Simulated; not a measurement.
# Relaxation energies, level shift and residence time of an excess electron in a model of glassy B₂O₃

Boron oxide is a network former in sealing and insulating glasses. An electron caught in such a glass acts as a fixed charge, and its effect on a device depends on how deep the trap is and how long it holds. Here one electron is added to a periodic 130-atom model of glassy B₂O₃ and the atoms relax around it. We want the two relaxation energies, the shift of the trap level, a test of the Slater–Janak midpoint as a shortcut to the vertical energy, and an estimate of the residence time.

## Four energies and two structures

Let $R_0$ be the relaxed structure of the neutral cell and $R_q$ that of the cell with the extra electron. Each charge state is evaluated on each structure, which gives two relaxation energies:

$$\lambda_q=E_q(R_0)-E_q(R_q),\qquad \lambda_0=E_0(R_q)-E_0(R_0).$$

Suppose that both energies are parabolas along the path between the structures, with stiffnesses $k_q$ and $k_0$ and minima a distance $d$ apart. Then $\lambda_q=\tfrac12k_qd^2$ and $\lambda_0=\tfrac12k_0d^2$, and equal stiffnesses make them equal.

The vertical level is the energy to add an electron at fixed atoms, $V(R)=E_q(R)-E_0(R)$. Subtraction gives an identity, free of the parabolic assumption:

$$V(R_0)-V(R_q)=\lambda_q+\lambda_0.$$

## The midpoint of two eigenvalues

Janak's theorem, $\partial E/\partial f=\epsilon$, turns the vertical level into an integral over the occupation $f$ of the state:

$$V=\int_0^1\epsilon(f)\,df\approx\tfrac12\left[\epsilon(0)+\epsilon(1)\right].$$

The last form assumes that $\epsilon$ is linear in $f$. The slope, $U=\epsilon(1)-\epsilon(0)$, is then the curvature of the total energy. It combines the self-interaction of a localised state with the interaction with periodic images and the neutralising background. Under the same assumption $V-\epsilon(0)=U/2$, which should be small for a state spread over the cell.

## Thermal release

If the released electron returns to the frontier level of the unrelaxed network, the cost is about $\lambda_q$. With an attempt frequency $\nu$ and no additional barrier,

$$\tau=\nu^{-1}e^{\lambda_q/k_BT}.$$

## The numbers for this cell

| quantity | symbol | value | unit | origin |
| --- | --- | --- | --- | --- |
| energy of the neutral cell on its own structure R₀, less −51791 eV | $E_0(R_0)$ | 0.067293 | eV | computed [1] |
| energy of the charged cell on R₀ (first step of its relaxation), same zero | $E_q(R_0)$ | 6.58129 | eV | computed [1] |
| energy of the charged cell on its relaxed structure R_q | $E_q(R_q)$ | 5.84960 | eV | computed [1] |
| energy of the neutral cell on R_q | $E_0(R_q)$ | 2.3373 | eV | computed [1] |
| lowest empty level of the neutral cell on R₀, on the runs' scale (zero at the mean electrostatic potential) | $\epsilon_0(R_0)$ | 6.4603 | eV | computed [1] |
| lowest empty level of the neutral cell on R_q | $\epsilon_0(R_q)$ | 2.8784 | eV | computed [1] |
| the same level in the charged cell on R_q (now filled in one spin) | $\epsilon_q(R_q)$ | 4.2426 | eV | computed [1] |
| distance from the highest filled to the lowest empty level of the neutral cell on R₀, zone centre (either may be an isolated state) | $E_g$ | 5.56 | eV | computed [1] |
| temperature | $T$ | 358 | K | chosen condition |
| attempt frequency | $\nu$ | 1.00×10¹³ | 1/s | assumed, of the order of a lattice vibration |
| unscreened image energy of a unit point charge in this cell, αe²/(8πε₀V^(1/3)) | $u$ | 1.79 | eV | from the cell, by an Ewald sum |

[1] Computed: unnamed code, Kohn-Sham DFT, PBEsol, PAW, plane waves.

Constants: $k_B$ = 8.6173×10⁻⁵ eV/K.

The total energies share one shifted zero, which cancels in every difference. In the expression for $u$, $V$ is the cell volume, $\alpha$ the Madelung constant and $\varepsilon_0$ the vacuum permittivity. The temperature corresponds to about 85 °C.

The relaxation energies are

$$\lambda_q=6.58129-5.84960=0.732\ \text{eV},$$

$$\lambda_0=2.3373-0.067293=2.27\ \text{eV}.$$

The vertical levels on the two structures are

$$V(R_0)=6.58129-0.067293=6.5140\ \text{eV},$$

$$V(R_q)=5.84960-2.3373=3.5123\ \text{eV}.$$

The vertical level therefore falls by

$$\lambda_q+\lambda_0=0.732+2.27=3.00\ \text{eV}.$$

The empty eigenvalue of the neutral cell moves further:

$$\Delta\epsilon=6.4603-2.8784=3.58\ \text{eV}.$$

This is less than the computed gap of 5.56 eV, so the level ends inside the gap of the unrelaxed network.

The spin moments show where the electron sits after relaxation.

Atoms with the largest spin moments in the charged, relaxed cell (moments in spheres about the atoms) (computed: unnamed code, Kohn-Sham DFT, PBEsol, PAW, plane waves):

| atom | moment (μB) | share of the summed magnitudes |
| --- | --- | --- |
| B | 0.083 | 0.23 |
| B | 0.076 | 0.21 |
| O | 0.044 | 0.12 |

Three of the 130 atoms carry more than half of the summed moments, so the state is localised. The spheres hold only part of the electron's spin; the rest lies between the atoms.

On $R_q$ the midpoint and the curvature are

$$V_{\rm SJ}=\frac{2.8784+4.2426}{2}=3.5605\ \text{eV},$$

$$U=4.2426-2.8784=1.36\ \text{eV}.$$

On $R_0$ the vertical level lies above the empty eigenvalue by only

$$\delta(R_0)=6.5140-6.4603=0.054\ \text{eV}.$$

Finally, the residence time is

$$\tau=\frac{1}{1.00\times10^{13}\ \text{s}^{-1}}\exp\left[\frac{0.732\ \text{eV}}{(8.6173\times10^{-5}\ \text{eV/K})(358\ \text{K})}\right]=0.0020\ \text{s}.$$

| quantity | estimate | reference | unit | estimate less reference |
| --- | --- | --- | --- | --- |
| vertical level on R_q: midpoint of two eigenvalues against the difference of total energies | 3.5605 | 3.5123 (a) | eV | +0.048 |
| the neutral cell's eigenvalue alone against the same difference | 2.8784 | 3.5123 (a) | eV | −0.634 |
| relaxation energy of the charged cell against the strain energy of the neutral one (equal for equal parabolas) | 0.732 | 2.27 (a) | eV | −1.54 (−68 %) |

(a) Full calculation, as in [1].

## What the comparison shows

The references are total-energy differences from the same PBEsol calculations, not measurements. The midpoint gives the vertical level of the trapped state to within 0.048 eV, whereas the empty eigenvalue alone is 0.634 eV too low. This is what an eigenvalue nearly linear in the occupation would give. The small positive miss is what the trapezoid rule gives if $\epsilon(f)$ bends slightly upwards. Image effects enter both sides alike, so the test does not detect them, and it says nothing about the accuracy of the functional.

Equal parabolas fail badly: $\lambda_q$ is 68 % below $\lambda_0$. Unequal stiffness alone would require the charged network to be about three times softer along this path. The eigenvalues point to another cause. The vertical level exceeds the empty eigenvalue by 0.634 eV on $R_q$, but by only 0.054 eV on $R_0$. The full calculation confirms what this suggests: on $R_0$ the added electron's spin is spread over many atoms, with no concentration on a few. The electron thus starts in an extended state, which lies below the continuation of the trapped state's own parabola. Some difference in stiffness may remain. The same change of character explains why the eigenvalue moves 0.58 eV further than the vertical level.

## The input that limits the residence time

The limiting input is $\lambda_q$, because it stands in the exponent: at this temperature, a change of 0.1 eV alters $\tau$ by a factor of roughly 25. The attempt frequency enters only as $\nu^{-1}$.

No finite-size correction has been applied. A localised charge in a periodic cell with a neutralising background has an energy too low by about $u/\varepsilon_s$ once the ions have relaxed, where $\varepsilon_s$ is the static dielectric constant. An extended electron on $R_0$ needs no such correction, so $\lambda_q$ is too large by about $u/\varepsilon_s$. The dielectric constants of this model were not computed; for an illustrative $\varepsilon_s$ of 3 to 5, the excess is roughly 0.4 to 0.6 eV. That alone would shorten $\tau$ by roughly five to eight orders of magnitude.

Two effects act the other way. PBEsol favours spread-out electrons and so understates the relaxation energies. The true release barrier may also exceed $\lambda_q$. The frontier level of so small a cell is, besides, not a mobility edge.

The 2 ms is therefore the outcome of the uncorrected formula, neither a prediction nor a lower bound. The relaxation energy $\lambda_0$ also needs a correction, upwards, because the neutral cell on $R_q$ keeps the ionic polarisation left by the trapped charge. In the level shift this works against the reduction of $\lambda_q$, so the fall of about 3 eV is much less sensitive to cell size than the time. It still belongs to one trap in one sample of the glass, not to an average over the material.

Wall times in the study that this comes from, which may hold more runs than are used here (B2O3, 130 atoms, k-mesh 1×1×1, cutoff 420 eV), all on 4 threads of AMD EPYC 9R45 (Zen 5), shared host:

| run | level | charge | runs | wall time |
| --- | --- | --- | --- | --- |
| relaxation of atoms | PBEsol | 0 | 1 | 90 s |
| SCF and DOS | PBEsol | 0 | 2 | 9.9 to 10 s each |
| SCF and DOS | PBEsol, spin-polarised | -1 | 2 | 24 to 27 s each |
| relaxation of atoms | PBEsol, spin-polarised | -1 | 1 | 2.6 min |
| relaxation of atoms | PBEsol, spin-polarised | +1 | 1 | 1.9 min |
